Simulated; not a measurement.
# I(V) of Ni(111) / 3 layers graphene / Ni(111), part 2 of 3

How does Ni(111) / 3 layers graphene / Ni(111) conduct as the bias rises, and where does the voltage fall?

unnamed code; plane-wave DFT, PBE+D3(BJ), PAW files, collinear spin; relaxation of a short slab with its lowest layers held; PAW set soft_1 (the session's first sound run).

So far. Step 2 (Relaxing the junction's middle): The largest force component on a free atom ends at 0.0055 eV/Å, under the tolerance of 0.03, after 5 steps.

## (3) Under bias

Bulk layers are now laid under and over the relaxed middle, so that the leads repeat exactly. The density is solved on a 9×9 mesh with one point along the slab's normal, since vacuum closes the cell; the transmission takes a finer 24×24 mesh, because tunnelling weighs small parts of the zone. The current is taken at 300 K, and the energy step of 0.036 eV resolves that Fermi function; the density is filled with the wider smearing of 0.1 eV, which the coarser mesh needs. The outer part of each lead acts as a reservoir.

This step: plane-wave DFT, PBE, PAW files, collinear spin; density and current solved under bias between two reservoirs (Landauer), middle relaxed in a short slab, bulk layers laid on; PAW set soft_1.

System of this step: Ni(111) / 3 layers graphene / Ni(111). The cell holds 33 atoms: 27 Ni and 6 C. Its edges and angles: a = 2.492 Å, b = 2.492 Å, c = 75.657 Å, α = 90.0°, β = 90.0°, γ = 120.0°. It derives from C and Ni. Regions: left lead, 14 atoms (14 Ni); barrier, 6 atoms (6 C); right lead, 13 atoms (13 Ni). Vacuum lies along c.

Input file input.yaml:

```yaml
crystal:
  lattice:
    - [2.4918442969, 0.0, 0.0]
    - [-1.2459221485, 2.1580004634, 0.0]
    - [0.0, 0.0, 75.6573995604]
  atoms:
    - { symbol: Ni, position: [0.6666666667, 0.3333333333, 0.0925223447], spin: 1.0 }
    - { symbol: Ni, position: [0.0, 0.0, 0.1194143917], spin: 1.0 }
    - { symbol: Ni, position: [0.3333333333, 0.6666666667, 0.1463064388], spin: 1.0 }
    - { symbol: Ni, position: [0.6666666667, 0.3333333333, 0.1731984858], spin: 1.0 }
    - { symbol: Ni, position: [0.0, 0.0, 0.2000905329], spin: 1.0 }
    - { symbol: Ni, position: [0.3333333333, 0.6666666667, 0.2269825799], spin: 1.0 }
    - { symbol: Ni, position: [0.6666666667, 0.3333333333, 0.253874627], spin: 1.0 }
    - { symbol: Ni, position: [0.0, 0.0, 0.280766674], spin: 1.0 }
    - { symbol: Ni, position: [0.3333333333, 0.6666666667, 0.3076587211], spin: 1.0 }
    - { symbol: Ni, position: [0.6666666667, 0.3333333333, 0.3345507681], spin: 1.0 }
    - { symbol: Ni, position: [0.0, 0.0, 0.3614428152], spin: 1.0 }
    - { symbol: Ni, position: [0.3333333333, 0.6666666667, 0.3883348622], spin: 1.0 }
    - { symbol: Ni, position: [0.6666666667, 0.3333333333, 0.4145963319], spin: 1.0 }
    - { symbol: Ni, position: [0.0, 0.0, 0.4409626245], spin: 1.0 }
    - { symbol: C, position: [0.0, 0.0, 0.4688738738] }
    - { symbol: C, position: [0.3333333333, 0.6666666667, 0.4688857444] }
    - { symbol: C, position: [0.0, 0.0, 0.5128814701] }
    - { symbol: C, position: [0.6666666667, 0.3333333333, 0.5128822534] }
    - { symbol: C, position: [0.0, 0.0, 0.5570459227] }
    - { symbol: C, position: [0.3333333333, 0.6666666667, 0.5569766009] }
    - { symbol: Ni, position: [0.0, 0.0, 0.5852581393], spin: 1.0 }
    - { symbol: Ni, position: [0.3333333333, 0.6666666667, 0.6116651378], spin: 1.0 }
    - { symbol: Ni, position: [0.6666666667, 0.3333333333, 0.6385571848], spin: 1.0 }
    - { symbol: Ni, position: [0.0, 0.0, 0.6654492319], spin: 1.0 }
    - { symbol: Ni, position: [0.3333333333, 0.6666666667, 0.6923412789], spin: 1.0 }
    - { symbol: Ni, position: [0.6666666667, 0.3333333333, 0.719233326], spin: 1.0 }
    - { symbol: Ni, position: [0.0, 0.0, 0.746125373], spin: 1.0 }
    - { symbol: Ni, position: [0.3333333333, 0.6666666667, 0.7730174201], spin: 1.0 }
    - { symbol: Ni, position: [0.6666666667, 0.3333333333, 0.7999094671], spin: 1.0 }
    - { symbol: Ni, position: [0.0, 0.0, 0.8268015142], spin: 1.0 }
    - { symbol: Ni, position: [0.3333333333, 0.6666666667, 0.8536935612], spin: 1.0 }
    - { symbol: Ni, position: [0.6666666667, 0.3333333333, 0.8805856083], spin: 1.0 }
    - { symbol: Ni, position: [0.0, 0.0, 0.9074776553], spin: 1.0 }
magnetization:
  spin_polarized: true
kpoints:
  mp_grid: { grid: [9, 9, 1] }
hamiltonian:
  xc: pbe
  pseudopotentials: { kind: paw, paw: { folder: soft_1 } }
scf:
  occupations: { method: fermi_dirac, width: 0.1 }
  max_iter: 80
output:
  current_voltage:
    leads: [[4, 5], [27, 28]]
    bias: [0.25, 0.5, 1.0]
    kmesh: [24, 24]
    de: 0.036
    electrode_ends: [13, 20]
  write_potential: true
  write_density: true
  volumetric_format: npy
  elf: true
```

Run with:

```sh
dft run input.yaml --threads 4 --pin off --max-ram 15360MiB --backend cpu --events-out ev --progress --plain --runs-dir out
```

Numbers of over 12 decimals in the logs are rounded to 6 here.

The log of the run:

```text
[...]
Crystal: 33 atoms, lattice volume = 406.840 Å³
Basis set: ecut = 420 eV, 7687 PW (Γ)
Bands: 323, of which v1, the nominal top of the filled ones, is band 255 counted from 1 (254 counted from 0)
Symmetry: 6 space group operations
[...]
k-points: 12 of 81 (time reversal used)
[...]
Starting moments: Σ|m| = 27 μB on 27 of 33 sites
[...]
SCF iter   1: F=—  HF=-159158.899454 eV  |F-HF|=—  |Δ(HF+E_count)|=         —  Δρ=4.47e-2 (↑3.83e-2 ↓4.47e-2)  dr2=3.03e1  dr2_m=3.20e-1  M=23.090 μB ∫|m|=24.477 μB  β_m=0.30  ethr=3.10e-3  ⟨swp⟩=6.4  Hψ=30204  notcnv=0  defer=250
[...]
SCF iter  20: F=-159176.185180 eV  HF=-159176.185180 eV  |F-HF|=4.79e-8  |Δ(HF+E_count)|=  6.69e-10  Δρ=1.19e-6 (↑3.35e-7 ↓1.19e-6)  dr2=4.83e-8  dr2_m=8.24e-10  M=15.677 μB ∫|m|=18.172 μB  ethr=1.46e-11  ⟨swp⟩=11.7  Hψ=30738  notcnv=0
SCF 1 converged in 20 iterations: F = -159176.185180 eV  dr2 = 4.83e-8
[...]
bias +0 V, iteration  1: dr2 2.65e-1 eV, mean Fermi level 13.2071 eV
bias +0 V, iteration  2: dr2 9.49e-2 eV, mean Fermi level 13.2078 eV
bias +0 V, iteration  3: dr2 1.36e-2 eV, mean Fermi level 13.2060 eV
bias +0 V, iteration  4: dr2 3.79e-2 eV, mean Fermi level 13.2102 eV
bias +0 V, iteration  5: dr2 6.28e-2 eV, mean Fermi level 13.2057 eV
bias +0 V, iteration  6: dr2 3.91e-3 eV, mean Fermi level 13.2085 eV
bias +0 V, iteration  7: dr2 1.37e-3 eV, mean Fermi level 13.2069 eV
bias +0 V, iteration  8: dr2 1.19e-3 eV, mean Fermi level 13.2078 eV
bias +0 V, iteration  9: dr2 8.47e-4 eV, mean Fermi level 13.2069 eV
bias +0 V, iteration 10: dr2 3.47e-3 eV, mean Fermi level 13.2078 eV
bias +0 V, iteration 11: dr2 1.05e-3 eV, mean Fermi level 13.2057 eV
bias +0 V, iteration 12: dr2 8.87e-4 eV, mean Fermi level 13.2074 eV
bias +0 V, iteration 13: dr2 1.03e-4 eV, mean Fermi level 13.2070 eV
bias +0 V, iteration 14: dr2 4.78e-5 eV, mean Fermi level 13.2070 eV
bias +0 V, iteration 15: dr2 3.34e-5 eV, mean Fermi level 13.2072 eV
bias +0 V, iteration 16: dr2 1.80e-5 eV, mean Fermi level 13.2071 eV
bias +0 V, iteration 17: dr2 6.18e-6 eV, mean Fermi level 13.2071 eV
bias +0 V, iteration 18: dr2 1.85e-6 eV, mean Fermi level 13.2071 eV
bias +0 V, iteration 19: dr2 1.02e-6 eV, mean Fermi level 13.2070 eV
bias +0 V, iteration 20: dr2 9.99e-7 eV, mean Fermi level 13.2071 eV
bias +0 V, iteration 21: dr2 8.21e-7 eV, mean Fermi level 13.2071 eV
bias +0 V, iteration 22: dr2 4.84e-7 eV, mean Fermi level 13.2071 eV
bias +0 V, iteration 23: dr2 4.95e-8 eV, mean Fermi level 13.2071 eV
bias +0.25 V, iteration  1: dr2 1.30e3 eV, mean Fermi level 13.2006 eV
bias +0.25 V, iteration  2: dr2 7.61e2 eV, mean Fermi level 13.2016 eV
bias +0.25 V, iteration  3: dr2 6.11e0 eV, mean Fermi level 13.2072 eV
bias +0.25 V, iteration  4: dr2 1.04e1 eV, mean Fermi level 13.1876 eV
bias +0.25 V, iteration  5: dr2 1.45e0 eV, mean Fermi level 13.2119 eV
bias +0.25 V, iteration  6: dr2 7.13e-1 eV, mean Fermi level 13.2039 eV
bias +0.25 V, iteration  7: dr2 1.36e-1 eV, mean Fermi level 13.2042 eV
bias +0.25 V, iteration  8: dr2 2.50e-2 eV, mean Fermi level 13.2047 eV
bias +0.25 V, iteration  9: dr2 5.11e-2 eV, mean Fermi level 13.2038 eV
bias +0.25 V, iteration 10: dr2 6.00e-2 eV, mean Fermi level 13.2045 eV
bias +0.25 V, iteration 11: dr2 1.16e-2 eV, mean Fermi level 13.2050 eV
bias +0.25 V, iteration 12: dr2 1.97e-3 eV, mean Fermi level 13.2053 eV
bias +0.25 V, iteration 13: dr2 2.67e-3 eV, mean Fermi level 13.2051 eV
bias +0.25 V, iteration 14: dr2 2.05e-3 eV, mean Fermi level 13.2050 eV
bias +0.25 V, iteration 15: dr2 1.22e-3 eV, mean Fermi level 13.2052 eV
bias +0.25 V, iteration 16: dr2 4.91e-4 eV, mean Fermi level 13.2052 eV
bias +0.25 V, iteration 17: dr2 2.01e-4 eV, mean Fermi level 13.2050 eV
[...]
bias +1 V, iteration 10: dr2 5.88e-6 eV, mean Fermi level 13.2070 eV
bias +1 V, iteration 11: dr2 3.07e-6 eV, mean Fermi level 13.2070 eV
bias +1 V, iteration 12: dr2 6.30e-6 eV, mean Fermi level 13.2071 eV
bias +1 V, iteration 13: dr2 2.12e-6 eV, mean Fermi level 13.2070 eV
bias +1 V, iteration 14: dr2 2.21e-6 eV, mean Fermi level 13.2070 eV
bias +1 V, iteration 15: dr2 5.98e-7 eV, mean Fermi level 13.2070 eV
bias +1 V, iteration 16: dr2 1.20e-7 eV, mean Fermi level 13.2070 eV
bias +1 V, iteration 17: dr2 2.90e-7 eV, mean Fermi level 13.2070 eV
bias +1 V, iteration 18: dr2 9.81e-7 eV, mean Fermi level 13.2070 eV
bias +1 V, iteration 19: dr2 2.60e-6 eV, mean Fermi level 13.2070 eV
bias +1 V, iteration 20: dr2 1.30e-7 eV, mean Fermi level 13.2070 eV
bias +1 V, iteration 21: dr2 6.25e-8 eV, mean Fermi level 13.2070 eV
transmission: 526 of 5246 steps passed
transmission: 1050 of 5246 steps passed
[...]
transmission: 5246 of 5246 steps passed
[...]
SCF converged after 20 iterations
Magnetization: 15.6765 μB (262.8383 up, 247.1617 down)
Absolute magnetization: 18.2006 μB (∫|ρ↑−ρ↓|, with the PAW one-centre terms)
[...]
Per-site moments (μB) at R_I (Å): [(0.676980, 1.027886), (0.670629, 1.027886), (0.627895, 1.027886), (0.616488, 1.027886), (0.616581, 1.027886), (0.620838, 1.027886), (0.620214, 1.027886), (0.624176, 1.027886), (0.622553, 1.027886), (0.620549, 1.027886), (0.615887, 1.027886), (0.602965, 1.011881), (0.588474, 1.011881), (0.531238, 0.871073), (-0.011937, 0.593450), (0.021187, 0.593450), (-0.00212578, 0.593450), (0.0011 [...]
Free energy (F): -159176.185180 eV
[...]
Internal energy: -159174.698550 eV  (E = F + TS)
E sigma→0 (E₀):  -159175.441865 eV
Entropy (-TS):   -1.486631 eV (-45.049 meV/atom)
Fermi energy:    13.204285 eV
[...]
--- Band table (eV; the first three rows and the last of 24) ---
  k-point 0 ↑: bands = [... 251 lower, 12.0941, 12.1333, 12.1333, 12.2068, 12.2068, 12.2425, 12.2425, 12.3296, ... 64 higher]
  k-point 1 ↑: bands = [... 251 lower, 12.1054, 12.1389, 12.1407, 12.1711, 12.2058, 12.2327, 12.2645, 12.2971, ... 64 higher]
  k-point 2 ↑: bands = [... 251 lower, 12.2199, 12.2453, 12.2592, 12.2859, 12.3106, 12.3661, 12.3756, 12.3997, ... 64 higher]
  k-point 11 ↓: bands = [... 251 lower, 13.3285, 13.3289, 13.3299, 13.3399, 13.4326, 13.7940, 13.9005, 18.1275, ... 64 higher]
--- Current–voltage curve ---
  leads      : [4, 5] from 7.00 to 29.38 and [27, 28] from 46.28 to 68.66 Å, reservoirs outside 21.24 and 54.42
  electrodes : end at 33.36 and 44.28 Å
  density    : 347 bands, filled at a thermal energy of 1.000e-1 eV; current at 300 K
  bias (V)   current (A)   every other point   every other energy   edges, levels   drop (V)   electrons moved   misfit (meV)   iterations
        +0      0.0000e0            0.0000e0             0.0000e0        0.0000e0     +0.000            0.00e0           26.0   23
     +0.25     2.2400e-8           1.8884e-8            2.2206e-8       4.8090e-8     +0.250           1.57e-3           26.1   30
      +0.5     2.9894e-8           3.3750e-8            2.9765e-8       5.4978e-8     +0.499           2.21e-3           26.3   14
        +1     8.5082e-8           9.4082e-8            8.4792e-8       3.3913e-7     +0.999           2.99e-3           26.5   21
  At 0 V the conductance is 2.4857e-7 S, 4.6225e12 S/m².
  At 0.25, 0.5, 1 V, more electrons lie in bound states, which couple to no lead and are filled by their side, than have moved since 0 V: before a thin film that holds them the field can be low. See output.current_voltage.electrode_ends.
```

It took 74 min on 4 threads of Arm Neoverse V1, shared host; peak memory 5.6 GiB.

Reading the cycles: dr2 is the Hartree energy of the density residual (eV), the measure of convergence; HF is the Harris–Foulkes estimate of the energy, which meets the free energy F at convergence.

This step gave:

* free energy: -159176.1852 eV
* energy at zero smearing: -159175.4419 eV
* Fermi energy: 13.20 eV
* magnetization: 15.68 μB
* absolute magnetization: 18.20 μB
* conductance at 0 V: 4.62e12 S/m²
* conductance at 0 V per cell: 0.003208 G₀
* current at 0.25 V: 2.24e-8 A
* voltage drop at 0.25 V: 0.2497 V
* current at 0.5 V: 2.99e-8 A
* voltage drop at 0.5 V: 0.4994 V
* current at 1 V: 8.51e-8 A
* voltage drop at 1 V: 0.9988 V
* cell area: 5.377 Å²
* I/V at the lowest positive bias, per cell: 0.001156 G₀

Cell area 5.377 Å². The current through one cell by bias:

```tsv
bias (V)	I (nA)	current ampere up (nA)	current_ampere down (nA)
0.000	0	0	0
0.250	22.4	5.27	17.1
0.500	29.9	12.1	17.8
1.000	85.1	43.8	41.3
```

Curves for up to five of the biases; the window between the two Fermi levels is ±V/2. Table of transmission per spin, zone mean, spin up by energy, zero at the mean Fermi level; read off at these points:

```tsv
energy (eV)	0 V	0.25 V	0.5 V	1 V
-0.792	-	-	-	4.6e-4
-0.720	-	-	-	5.0e-4
-0.648	-	-	-	4.4e-4
-0.612	-	-	-	4.9e-4
-0.540	-	-	6.1e-4	5.6e-4
-0.468	-	-	7.3e-4	5.6e-4
-0.396	-	6.8e-4	6.9e-4	5.9e-4
-0.360	-	6.0e-4	8.4e-4	6.6e-4
-0.288	5.5e-4	5.7e-4	7.7e-4	6.7e-4
-0.216	5.5e-4	5.4e-4	7.0e-4	8.4e-4
-0.144	5.5e-4	5.3e-4	5.2e-4	0.00102
-0.108	5.4e-4	5.4e-4	5.1e-4	0.00112
-0.036	5.3e-4	5.3e-4	5.4e-4	0.00175
0.000	5.4e-4	5.3e-4	5.6e-4	0.00164
0.036	5.4e-4	5.3e-4	5.9e-4	0.00370
0.108	5.8e-4	5.5e-4	6.8e-4	5.8e-4
0.144	5.9e-4	5.7e-4	7.3e-4	6.4e-4
0.216	6.3e-4	8.8e-4	6.5e-4	5.4e-4
0.288	7.2e-4	0.00118	8.2e-4	5.6e-4
0.360	-	0.00118	6.6e-4	5.2e-4
0.396	-	9.6e-4	5.9e-4	5.1e-4
0.468	-	-	5.2e-4	5.0e-4
0.540	-	-	4.9e-4	5.4e-4
0.612	-	-	-	5.4e-4
0.648	-	-	-	5.5e-4
0.720	-	-	-	5.6e-4
0.792	-	-	-	5.8e-4
```

Curves for up to five of the biases; the window between the two Fermi levels is ±V/2. Transmission per spin, zone mean, spin down against energy, zero at the mean Fermi level; read off at these points:

```tsv
energy (eV)	0 V	0.25 V	0.5 V	1 V
-0.792	-	-	-	6.3e-4
-0.720	-	-	-	5.5e-4
-0.648	-	-	-	5.0e-4
-0.612	-	-	-	6.7e-4
-0.540	-	-	6.2e-4	7.9e-4
-0.468	-	-	5.6e-4	0.00144
-0.396	-	6.5e-4	4.7e-4	0.00392
-0.360	-	4.9e-4	6.0e-4	0.00213
-0.288	9.5e-4	5.1e-4	6.5e-4	7.0e-4
-0.216	5.5e-4	6.6e-4	8.5e-4	5.9e-4
-0.144	0.0114	9.1e-4	0.00234	4.8e-4
-0.108	0.00280	0.00111	0.00145	4.4e-4
-0.036	0.00411	0.00255	7.8e-4	5.6e-4
0.000	0.00763	0.00289	6.9e-4	5.2e-4
0.036	0.00682	0.00202	6.0e-4	5.3e-4
0.108	0.0147	9.3e-4	7.5e-4	5.0e-4
0.144	0.00766	8.4e-4	6.7e-4	5.4e-4
0.216	0.00215	7.8e-4	7.4e-4	6.6e-4
0.288	0.00112	7.1e-4	6.8e-4	8.3e-4
0.360	-	7.5e-4	7.9e-4	0.00156
0.396	-	7.4e-4	8.3e-4	0.00145
0.468	-	-	0.00127	0.00168
0.540	-	-	0.00205	0.00176
0.612	-	-	-	0.00282
0.648	-	-	-	0.00655
0.720	-	-	-	0.00708
0.792	-	-	-	0.00581
```

The open channels of the leads at 0 V, zone mean by energy, zero at the Fermi level:

```tsv
energy (eV)	channels left up	channels_left down	channels right up	channels_right down
-0.288	0.536	1.57	0.536	1.57
-0.252	0.557	1.58	0.557	1.58
-0.216	0.578	1.43	0.578	1.45
-0.180	0.578	1.53	0.578	1.49
-0.144	0.578	1.56	0.578	1.56
-0.108	0.599	1.70	0.599	1.70
-0.072	0.599	1.67	0.599	1.65
-0.036	0.620	1.71	0.620	1.71
0.000	0.630	1.78	0.630	1.78
0.036	0.651	1.73	0.651	1.73
0.072	0.651	1.80	0.651	1.80
0.108	0.651	1.98	0.651	1.98
0.144	0.651	1.93	0.651	1.93
0.180	0.641	1.58	0.641	1.58
0.216	0.661	1.30	0.661	1.30
0.252	0.661	1.09	0.661	1.09
0.288	0.661	1.09	0.661	1.09
```

The Hartree potential energy less that at 0 V, planar mean by z:

```tsv
z (Å)	0.25 V (eV)	0.5 V (eV)	1 V (eV)
0.0	-0.0021	-0.0016	-7.0e-4
2.5	0.0563	0.116	0.234
5.0	0.112	0.226	0.456
7.5	0.123	0.249	0.500
10.0	0.123	0.249	0.500
12.5	0.123	0.249	0.500
15.0	0.123	0.249	0.500
17.5	0.123	0.249	0.500
20.0	0.123	0.248	0.499
22.5	0.123	0.249	0.500
25.0	0.123	0.249	0.500
27.5	0.123	0.249	0.500
30.0	0.123	0.249	0.499
32.5	0.124	0.250	0.502
35.0	0.116	0.235	0.472
37.5	0.0128	-0.0123	-0.0639
40.0	-0.0504	-0.144	-0.334
42.5	-0.122	-0.245	-0.474
45.0	-0.128	-0.252	-0.501
47.5	-0.127	-0.251	-0.500
50.0	-0.127	-0.251	-0.500
52.5	-0.127	-0.251	-0.500
55.0	-0.126	-0.250	-0.498
57.5	-0.126	-0.250	-0.498
60.0	-0.127	-0.251	-0.500
62.5	-0.127	-0.251	-0.500
65.0	-0.127	-0.251	-0.500
67.5	-0.127	-0.250	-0.498
70.0	-0.125	-0.248	-0.495
72.5	-0.0753	-0.148	-0.296
75.0	-0.0175	-0.0323	-0.0624
```

Spin density in the ca plane at fractional y = 0.000, with atoms of Ni and C within 0.2 Å of it.

Values in e/Å³, 5 rows by 16 columns, each cell a mean:
```
0.0 0.0 0.0 0.0 0.0 0.0 0.0 0.0 0.1 0.4 0.0 0.0 0.0 0.0 0.1 0.6
0.0 0.0 0.0 0.0 0.0 0.0 0.0 0.0 0.0 0.0 0.0 0.0 0.0 0.0 0.0 0.0
0.0 0.0 0.0 0.0 0.0 0.0 0.0 0.0 0.0 0.0 0.0 0.0 0.0 0.0 0.0 0.0
0.0 0.0 0.0 0.0 0.0 0.0 0.0 0.0 0.0 0.1 0.0 0.0 0.0 0.0 0.0 0.1
0.0 0.0 0.0 0.0 0.0 0.0 0.0 0.0 0.1 0.8 0.0 0.0 0.0 0.0 0.1 1.1
```
Columns run along c (16.0 Å, from fractional 0.47 to 0.68 of the cell), rows up along a (2.5 Å). Atoms in or near the plane, at fractional coordinates: C at (0.47, 0.00), C at (0.51, 0.00), C at (0.56, 0.00), Ni at (0.59, 0.00), Ni at (0.67, 0.00).

ELF in the ca plane at fractional y = 0.000, with atoms of Ni and C within 0.2 Å of it. It is the smooth field of the valence electrons, not physical close to the nuclei.

Values, 5 rows by 16 columns, each cell a mean:
```
0.50 0.40 0.27 0.54 0.57 0.11 0.58 0.53 0.27 0.53 0.24 0.22 0.23 0.24 0.25 0.57
0.72 0.30 0.19 0.70 0.53 0.07 0.58 0.61 0.17 0.20 0.20 0.17 0.20 0.18 0.21 0.20
0.58 0.23 0.15 0.56 0.42 0.05 0.46 0.49 0.18 0.22 0.20 0.18 0.20 0.19 0.23 0.22
0.74 0.35 0.23 0.73 0.58 0.08 0.63 0.65 0.19 0.27 0.21 0.18 0.21 0.18 0.21 0.27
0.30 0.41 0.29 0.36 0.53 0.12 0.51 0.41 0.33 0.68 0.25 0.26 0.24 0.28 0.28 0.73
```
Columns run along c (16.0 Å, from fractional 0.47 to 0.68 of the cell), rows up along a (2.5 Å). Atoms in or near the plane, at fractional coordinates: C at (0.47, 0.00), C at (0.51, 0.00), C at (0.56, 0.00), Ni at (0.59, 0.00), Ni at (0.67, 0.00).

Electrostatic potential energy in the ca plane at fractional y = 0.000, with atoms of Ni and C within 0.2 Å of it. With pseudopotentials it is smooth inside the atoms' cores, unlike the true potential.

Values in eV, 5 rows by 16 columns, each cell a mean:
```
  0  -1  12  13  14  13   0  -1  -2 -20  15  13 -25   9  16 -14
  7   4   8   3   7   3   7   3  10   4  16  15   4  14  16   6
 13  12   4  -2   3  -2  13  11  11   6  16  15   5  14  16   7
  2  -2  10   8  11   8   2  -3   7  -3  15  14  -5  13  16   1
  1   3  13  14  15  14   1   2  -6 -27  15  12 -33   6  16 -20
```
Columns run along c (16.0 Å, from fractional 0.35 to 0.56 of the cell; values clipped at the 3rd and 97th percentile), rows up along a (2.5 Å). Atoms in or near the plane, at fractional coordinates: Ni at (0.36, 0.00), Ni at (0.44, 0.00), C at (0.47, 0.00), C at (0.51, 0.00), C at (0.56, 0.00).

The biased cycles converged, and the potential of a lead differs from one period to the next by at most 27 meV, within some hundredths of an eV as wanted.

By hand: at 1 V the transmission averages 0.00105 per spin between −V/2 and V/2, so I ≈ G0 T V = 7.748×10⁻⁵ S × 0.00105 × 1 V = 8.1e-8 A, against 8.5e-8 A from the program's sum.

## (4) Slope of the curve

This step: plane-wave DFT, PBE, PAW files, collinear spin; density and current solved under bias between two reservoirs (Landauer), differences of the sweep; PAW set soft_1.

dI/dV by differences against bias:

```tsv
bias (V)	dI/dV by differences (G0 a cell)
0.125	0.00116
0.375	3.9e-4
0.750	0.00142
```

(Part 2 of 3 ends here.)

[Logs are printed without paths, hosts, clocks, repeated set-up lines and the standing remarks that a program may print on its own settings, such as how far it seeks lower states.]

[Hosts, paths, dates, database ids (printed as entryN), source tags and the programs' standing remarks are cut or masked in the printed files.]
